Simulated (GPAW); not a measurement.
# B chain with one C atom in line: current against bias, fitted and tested on a withheld row

System: B chain with one C atom in line, 12 B and 1 C in the cell. Cell as run: a = 9.000, b = 9.000, c = 19.788 Å, angles 90.0, 90.0, 90.0°, 13 atoms. From the study “The basis that the transmission of a B chain with one C atom in line needs”.

Method: GPAW LCAO, PAW setups; Landauer transmission from Green's functions with principal layers (ASE), zero bias; GPAW LCAO, PAW setups; Landauer transmission from Green's functions with principal layers (ASE), zero bias (GPAW 26.7.0). Settings shared by all rows: DZP basis, PBE, grid spacing 0.2 Å, smearing width 0.1 eV, energies (-2, 2, 0.05) eV, broadening 0.0001 eV, 1×1×4 SCF mesh, 18 k-points along the leads, period 6.2 Å, temperature 200 K. The geometry was built from estimated bond lengths and not relaxed, so the numbers describe this model structure. The currents use the zero-bias T(E) throughout, which holds only while the bias is small against the distance to the nearest feature.

Current through one cell, from the zero-bias transmission. not self-consistent under bias; the bias window is split evenly.

Computed values, one withheld:

| bias (V) | current (μA) |
| --- | --- |
| 0.1 | 12.4 |
| 0.2 | 24.9 |
| 0.5 | 61.7 |
| 1 | ? |
| 1.5 | 168.3 |
| 2 | 202.5 |

**Question.** Choose a law, fit it, and give the withheld current (bias = 1 V).

**Law.** With a transmission fixed at zero bias and a window split evenly, the current is odd in the bias: the first term is the conductance and the next ones follow the change of the transmission across the window. In symbols, I = c1 V + c3 V³ + c5 V⁵, with current in μA.

**Fit.** Least squares on 5 rows gives c1 = 124.673, c3 = -5.1415 and c5 = -0.17856.

| bias (V) | computed | fit | computed − fit |
| --- | --- | --- | --- |
| 0.1 | 12.4 | 12.46 | -0.06 |
| 0.2 | 24.9 | 24.89 | 0.01 |
| 0.5 | 61.7 | 61.69 | 0.01 |
| 1.5 | 168.3 | 168.30 | 0.00 |
| 2 | 202.5 | 202.50 | 0.00 |

In this fit the linear term is a conductance of 1.61 G₀ (G₀ = 77.48 μS).

**Prediction.** At bias = 1 V the law predicts 119.35 μA. The computed value is 119.6 μA, 0.25 above the prediction (0.2 % of it). The row lies between fitted rows, so this is an interpolation. The miss is 8.7 times the rms residual of the fit, 0.03.

Cost of the run (GPAW, transmission, PBE, LCAO, B12C, 13 atoms, k-mesh 1×1×4, basis dzp, transverse mesh 1×1): 49 s of wall time on 1 thread of Arm Neoverse N1, shared host.

[Hosts, paths, dates, database ids (printed as entryN), source tags and the programs' standing remarks are cut or masked in the printed files.]
